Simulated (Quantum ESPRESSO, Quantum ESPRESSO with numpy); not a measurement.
# LuInN2 (invented, started as alpha-NaFeO2): band edges, effective masses and transport, part 7 of 8

Wanted: the gap, valleys, effective masses and constant-relaxation-time transport of LuInN2 (invented, started as alpha-NaFeO2).

Quantum ESPRESSO 7.5; DFT PBE, scalar-relativistic, plane waves, SSSP efficiency pseudopotentials.

So far. Step 4 (Ground state): At this level the gap is 1.21 eV on the k-mesh of the self-consistent run, which can miss the band edges. Step 6 (Bands along a path): On this path the gap is indirect, 1.20 eV, with the valence top at T and the conduction bottom at Γ. The least direct gap is 1.38 eV. The relaxed cell has a = 3.387, c = 16.082 Å (conventional setting).

### 9. Effective masses

The curvature is taken from levels at small steps around each extremum, in 13 directions and at two step lengths.

File bands.in:

```
 &control
  verbosity = 'high'
    calculation='bands',
    prefix='x',
    outdir='./tmp',
    pseudo_dir='./pseudo',
 /
 &system
  nbnd = 34
    ibrav=0,
    nat=4,
    ntyp=3,
    ecutwfc=60.0,
    ecutrho=480.0,
    occupations='fixed',
 /
 &electrons
  diago_full_acc = .true.
  diago_thr_init = 1.0d-9
    conv_thr=1.0d-12,
    mixing_beta=0.7,
    electron_maxstep=100,
 /
ATOMIC_SPECIES
 In    114.8180  In.upf
 Lu    174.9668  Lu.upf
 N      14.0070  N.upf
CELL_PARAMETERS angstrom
     1.693300925    0.977627745    5.360695482
    -1.693300925    0.977627745    5.360695482
     0.000000000   -1.955255490    5.360695482
ATOMIC_POSITIONS crystal
 In     0.000000000   0.000000000   0.000000000
 Lu     0.500000000   0.500000000   0.500000000
 N      0.248737837   0.248737837   0.248737837
 N      0.751262163   0.751262163   0.751262163
K_POINTS crystal
 159
   0.000000000  0.000000000  0.000000000 1
   0.002155978 -0.002155978  0.000000000 1
   0.001244754  0.001244754 -0.002489509 1
   0.006825449  0.006825449  0.006825449 1
   0.002404681 -0.000644332 -0.001760348 1
   0.000644332 -0.002404681  0.001760348 1
   0.006350828  0.003301815  0.004826322 1
  -0.003301815 -0.006350828 -0.004826322 1
      [... 151 more points cut here ...]
```

Started as:

```console
> OMP_NUM_THREADS=1 mpirun -n 4 pw.x -nk 4 -in bands.in > bands.out
```

What it wrote:

```text
[banner, memory and clock lines left out]
Program PWSCF v.7.5

     file In.upf: wavefunction(s)  5S renormalized
     file Lu.upf: wavefunction(s)  6S 0P 5D 0D 0F renormalized

     Atomic positions and unit cell read from directory:
     ./tmp/x.save/

     Message from routine setup:
     using ibrav=0 with symmetry is DISCOURAGED, use correct ibrav instead

     G-vector sticks info

     bravais-lattice index     =            0
     lattice parameter (alat)  =      10.7830  a.u.
     unit-cell volume          =     359.3161 (a.u.)^3
     number of atoms/cell      =            4
     number of atomic types    =            3
     number of electrons       =        48.00
     number of Kohn-Sham states=           34
     kinetic-energy cutoff     =      60.0000  Ry
     charge density cutoff     =     480.0000  Ry
     Exchange-correlation= PBE
                           (   1   4   3   4   0   0   0)

     celldm(1)=  10.783050  celldm(2)=   0.000000  celldm(3)=   0.000000
     celldm(4)=   0.000000  celldm(5)=   0.000000  celldm(6)=   0.000000

     crystal axes: (cart. coord. in units of alat)
               a(1) = (   0.296750   0.171329   0.939460 )
               a(2) = (  -0.296750   0.171329   0.939460 )
               a(3) = (   0.000000  -0.342658   0.939460 )

     reciprocal axes: (cart. coord. in units 2 pi/alat)
               b(1) = (  1.684917  0.972787  0.354814 )
               b(2) = ( -1.684917  0.972787  0.354814 )
               b(3) = (  0.000000 -1.945575  0.354814 )

     PseudoPot. # 1 for In read from file:
     ./pseudo/In.upf
     Pseudo is Ultrasoft + core correction, Zval = 13.0
     Using radial grid of 1241 points,  6 beta functions with:
                l(1) =   0
                l(2) =   0
                l(3) =   1
                l(4) =   1
                l(5) =   2
                l(6) =   2
     Q(r) pseudized with 0 coefficients

     PseudoPot. # 2 for Lu read from file:
     ./pseudo/Lu.upf
     Pseudo is Projector augmented-wave + core cor, Zval = 25.0
     Shape of augmentation charge: BESSEL
     Using radial grid of 1118 points,  8 beta functions with:
                l(1) =   0
                l(2) =   0
                l(3) =   1
                l(4) =   1
                l(5) =   2
                l(6) =   2
                l(7) =   3
                l(8) =   3
     Q(r) pseudized with 0 coefficients

     PseudoPot. # 3 for N  read from file:
     ./pseudo/N.upf
     Pseudo is Ultrasoft + core correction, Zval =  5.0
     Using radial grid of 1085 points,  4 beta functions with:
                l(1) =   0
                l(2) =   0
                l(3) =   1
                l(4) =   1
     Q(r) pseudized with 0 coefficients

     atomic species   valence    mass     pseudopotential
     In               13.00   114.81800     In( 1.00)
     Lu               25.00   174.96680     Lu( 1.00)
     N                 5.00    14.00700     N ( 1.00)

     12 Sym. Ops., with inversion, found

   Cartesian axes

     site n.     atom                  positions (alat units)
         1        In     tau(   1) = (   0.0000000   0.0000000   0.0000000  )
         2        Lu     tau(   2) = (   0.0000000   0.0000000   1.4091904  )
         3        N      tau(   3) = (  -0.0000000   0.0000000   0.7010379  )
         4        N      tau(   4) = (   0.0000000  -0.0000000   2.1173428  )

   Crystallographic axes

     site n.     atom                  positions (cryst. coord.)
         1        In     tau(   1) = (  0.0000000  0.0000000  0.0000000  )
         2        Lu     tau(   2) = (  0.5000000  0.5000000  0.5000000  )
         3        N      tau(   3) = (  0.2487378  0.2487378  0.2487378  )
         4        N      tau(   4) = (  0.7512622  0.7512622  0.7512622  )

     number of k points=   159
                       cart. coord. in units 2pi/alat
        k(    1) = (   0.0000000   0.0000000   0.0000000), wk =   0.0125786
        k(    2) = (   0.0072653  -0.0000000   0.0000000), wk =   0.0125786
        k(    3) = (  -0.0000000   0.0072653  -0.0000000), wk =   0.0125786
        k(    4) = (  -0.0000000  -0.0000000   0.0072653), wk =   0.0125786
        k(    5) = (   0.0051373   0.0051373   0.0000000), wk =   0.0125786
        k(    6) = (   0.0051373  -0.0051373  -0.0000000), wk =   0.0125786
        [...]

                       cryst. coord.
        k(    1) = (   0.0000000   0.0000000   0.0000000), wk =   0.0125786
        k(    2) = (   0.0021560  -0.0021560   0.0000000), wk =   0.0125786
        k(    3) = (   0.0012448   0.0012448  -0.0024895), wk =   0.0125786
        k(    4) = (   0.0068254   0.0068254   0.0068254), wk =   0.0125786
        k(    5) = (   0.0024047  -0.0006443  -0.0017603), wk =   0.0125786
        k(    6) = (   0.0006443  -0.0024047   0.0017603), wk =   0.0125786
        [...]

     Dense  grid:    63923 G-vectors     FFT dimensions: (  75,  75,  75)

     Smooth grid:    22597 G-vectors     FFT dimensions: (  54,  54,  54)

     Dynamical RAM for                 wfc:       1.46 MB

     Dynamical RAM for     wfc (w. buffer):       1.46 MB

     Dynamical RAM for           str. fact:       2.93 MB

     Dynamical RAM for           local pot:       0.00 MB

     Dynamical RAM for          nlocal pot:       2.84 MB

     Dynamical RAM for                qrad:      12.65 MB

     Dynamical RAM for          rho,v,vnew:      12.58 MB

     Dynamical RAM for           G-vectors:       3.83 MB

     Dynamical RAM for          h,s,v(r/c):       0.21 MB

     Dynamical RAM for          <psi|beta>:       0.03 MB

     Dynamical RAM for                 psi:       2.93 MB

     Dynamical RAM for                hpsi:       2.93 MB

     Dynamical RAM for                spsi:       2.93 MB

     Dynamical RAM for      wfcinit/wfcrot:       2.95 MB

     Dynamical RAM for           addusdens:     136.55 MB

     The potential is recalculated from file :
     ./tmp/x.save/charge-density

     Starting wfcs are   49 randomized atomic wfcs
     Checking if some PAW data can be deallocated...
       PAW data deallocated on    3 nodes for type:  2

     Band Structure Calculation
     Davidson diagonalization with overlap

     Computing kpt #:     1  of    40 on this pool

     Computing kpt #:     2  of    40 on this pool

     Computing kpt #:     3  of    40 on this pool

     Computing kpt #:     4  of    40 on this pool

     Computing kpt #:     5  of    40 on this pool

     Computing kpt #:     6  of    40 on this pool

     Computing kpt #:     7  of    40 on this pool

     Computing kpt #:     8  of    40 on this pool

     Computing kpt #:     9  of    40 on this pool

     Computing kpt #:    10  of    40 on this pool

     Computing kpt #:    11  of    40 on this pool

     Computing kpt #:    12  of    40 on this pool

     Computing kpt #:    13  of    40 on this pool

     Computing kpt #:    14  of    40 on this pool

     Computing kpt #:    15  of    40 on this pool

     Computing kpt #:    16  of    40 on this pool

[...]
Computing kpt #:    33  of    40 on this pool

     Computing kpt #:    34  of    40 on this pool

     Computing kpt #:    35  of    40 on this pool

     Computing kpt #:    36  of    40 on this pool

     Computing kpt #:    37  of    40 on this pool

     Computing kpt #:    38  of    40 on this pool

     Computing kpt #:    39  of    40 on this pool

     Computing kpt #:    40  of    40 on this pool

     ethr =  1.00E-09,  avg # of iterations = 35.6

     End of band structure calculation

          k = 0.0000 0.0000 0.0000 (  2827 PWs)   bands (ev):

   -39.9187 -10.8397 -10.4030 -10.4030   0.1313   0.8504   0.9030   0.9030
     1.0600   1.0600   2.2960   8.8613  11.2985  11.3180  11.3180  11.4323
    11.4956  11.4956  11.5665  12.8773  12.8773  14.3677  14.3677  14.5290
    15.9048  19.0411  19.4788  19.4788  19.7917  23.1033  23.1033  24.3830
    24.3830  24.5564

          k = 0.0073-0.0000 0.0000 (  2827 PWs)   bands (ev):

   -39.9187 -10.8397 -10.4031 -10.4030   0.1315   0.8505   0.9029   0.9031
     1.0599   1.0600   2.2962   8.8615  11.2985  11.3180  11.3181  11.4323
    11.4956  11.4956  11.5664  12.8766  12.8773  14.3660  14.3676  14.5293
    15.9065  19.0401  19.4791  19.4800  19.7918  23.1027  23.1031  24.3795
    24.3839  24.5592

          k =-0.0000 0.0073-0.0000 (  2827 PWs)   bands (ev):

   -39.9187 -10.8397 -10.4031 -10.4030   0.1315   0.8505   0.9029   0.9031
     1.0599   1.0600   2.2962   8.8615  11.2985  11.3180  11.3181  11.4323
    11.4956  11.4956  11.5664  12.8766  12.8773  14.3660  14.3676  14.5293
    15.9065  19.0401  19.4791  19.4800  19.7918  23.1028  23.1031  24.3795
    24.3839  24.5592

          k =-0.0000-0.0000 0.0073 (  2827 PWs)   bands (ev):

   -39.9187 -10.8397 -10.4030 -10.4030   0.1315   0.8504   0.9030   0.9030
     1.0600   1.0600   2.2957   8.8617  11.2985  11.3181  11.3181  11.4323
    11.4956  11.4956  11.5665  12.8772  12.8772  14.3678  14.3678  14.5269
    15.9068  19.0397  19.4787  19.4787  19.7930  23.1019  23.1019  24.3849
    24.3849  24.5561

     [... levels at further points cut ...]
          k =-0.0832 0.1748-0.0419 (  2818 PWs)   bands (ev):

   -39.9160 -10.8263 -10.4633 -10.4157   0.2748   0.8023   0.8693   0.9325
     1.0080   1.0554   2.4287   9.0168  11.2919  11.3054  11.3285  11.4360
    11.4926  11.4947  11.5470  12.4979  12.8252  13.6813  14.2325  14.6409
    16.6821  18.7642  19.5370  19.8063  20.0743  22.5663  23.1448  23.9162
    24.8146  24.8684

     XML data file, pseudopotentials, collected wavefunctions
```

Wall time 64 s (4 MPI ranks of Intel Xeon 6975P-C (Granite Rapids), shared host); peak memory 0.23 GiB; 4.3 min of CPU time.

This step gave:

- gap: 1.201 eV
- least direct gap at the extrema: 1.376 eV

Principal masses from central differences at 0.008 and 0.03 1/Å; none where several bands meet, where no mass tensor could be fitted or where the gap at the point is too small for a parabola; 0.04 and 0.08 1/Å away from Γ, extrapolated to zero step, since the plane-wave count jumps with k. Band extrema:

| band | point | k1 | k2 | k3 | valleys in the zone | degeneracy | E - E_VBM (eV) | direct gap there (eV) | m1 (m_e) | m2 (m_e) | m3 (m_e) | DOS mass of one valley (m_e) | conductivity mass (m_e) | non-parabolicity (1/eV) |
| --- | --- | --- | --- | --- | --- | --- | --- | --- | --- | --- | --- | --- | --- | --- |
| conduction | Γ | 0 | 0 | 0 | 1 | 1 | 1.201 | 1.376 | 0.122 | 0.145 | 0.145 | 0.137 | 0.136 | - |
| valence | T | -0.5 | -0.5 | 0.5 | 1 | 2 | 0 | 2.896 | - | - | - | - | - | - |
| valence | Γ-S_0 0.22 | 0 | 0.0743 | -0.0743 | 6 | 1 | -0.0059 | 2.261 | 0.32 | 0.619 | 3.2 | 0.859 | 0.594 | - |

Cartesian directions of the cell. Directional masses, by row:

| band | point | branch from the edge | offset from the edge (eV) | m along 100 (m_e) | m along 010 (m_e) | m along 001 (m_e) | m along 110 (m_e) | m along 101 (m_e) | m along 011 (m_e) | m along 111 (m_e) |
| --- | --- | --- | --- | --- | --- | --- | --- | --- | --- | --- |
| conduction | Γ | 1 | 0 | 0.145 | 0.145 | 0.122 | 0.145 | 0.132 | 0.132 | 0.136 |
| valence | T | 1 | 0 | 0.667 | 0.667 | 1.71 | 0.667 | 1.29 | 0.555 | 1.62 |
| valence | T | 2 | 0 | 0.189 | 0.189 | 1.71 | 0.189 | 0.312 | 0.459 | 0.232 |
| valence | Γ-S_0 0.22 | 1 | 0 | 0.902 | 0.691 | 0.399 | 1.02 | 1.26 | 0.72 | 2.37 |

Band alignment, in eV, zero at the valence-band maximum:

|  | energy (eV) |
| --- | --- |
| conduction Γ | 1.20 |
| valence T | 0.00 |
| valence T | 0.00 |
| valence Γ-S_0 0.22 | -0.01 |

The refined gap is 1.201 eV, 9 meV under the value on the ground-state mesh, which misses an extremum. Spin–orbit coupling is left out, and with these heavy atoms it can move the edges and change the masses.

### 10. Boltzmann transport at constant relaxation time

Boltzmann transport with one relaxation time: doping only moves the chemical potential, and τ drops out of the Seebeck and Hall coefficients.

This step: DFT PBE, scalar-relativistic, plane waves, SSSP efficiency pseudopotentials (Quantum ESPRESSO with numpy post-processing).

This step gave:

```
hole density-of-states mass at 300 K     : 3.18 m_e, all valleys
electron density-of-states mass at 300 K : 0.148 m_e, all valleys; rough where light
gap used                                 : 1.201 eV
```

(Continued in part 8 of 8.)

[Launcher and loader lines and one remark on files are left out of these logs.]

[Logs are printed without paths, hosts, clocks, repeated set-up lines and the standing remarks that a program may print on its own settings, such as how far it seeks lower states.]

[Hosts, paths, dates, database ids (printed as entryN), source tags and the programs' standing remarks are cut or masked in the printed files.]
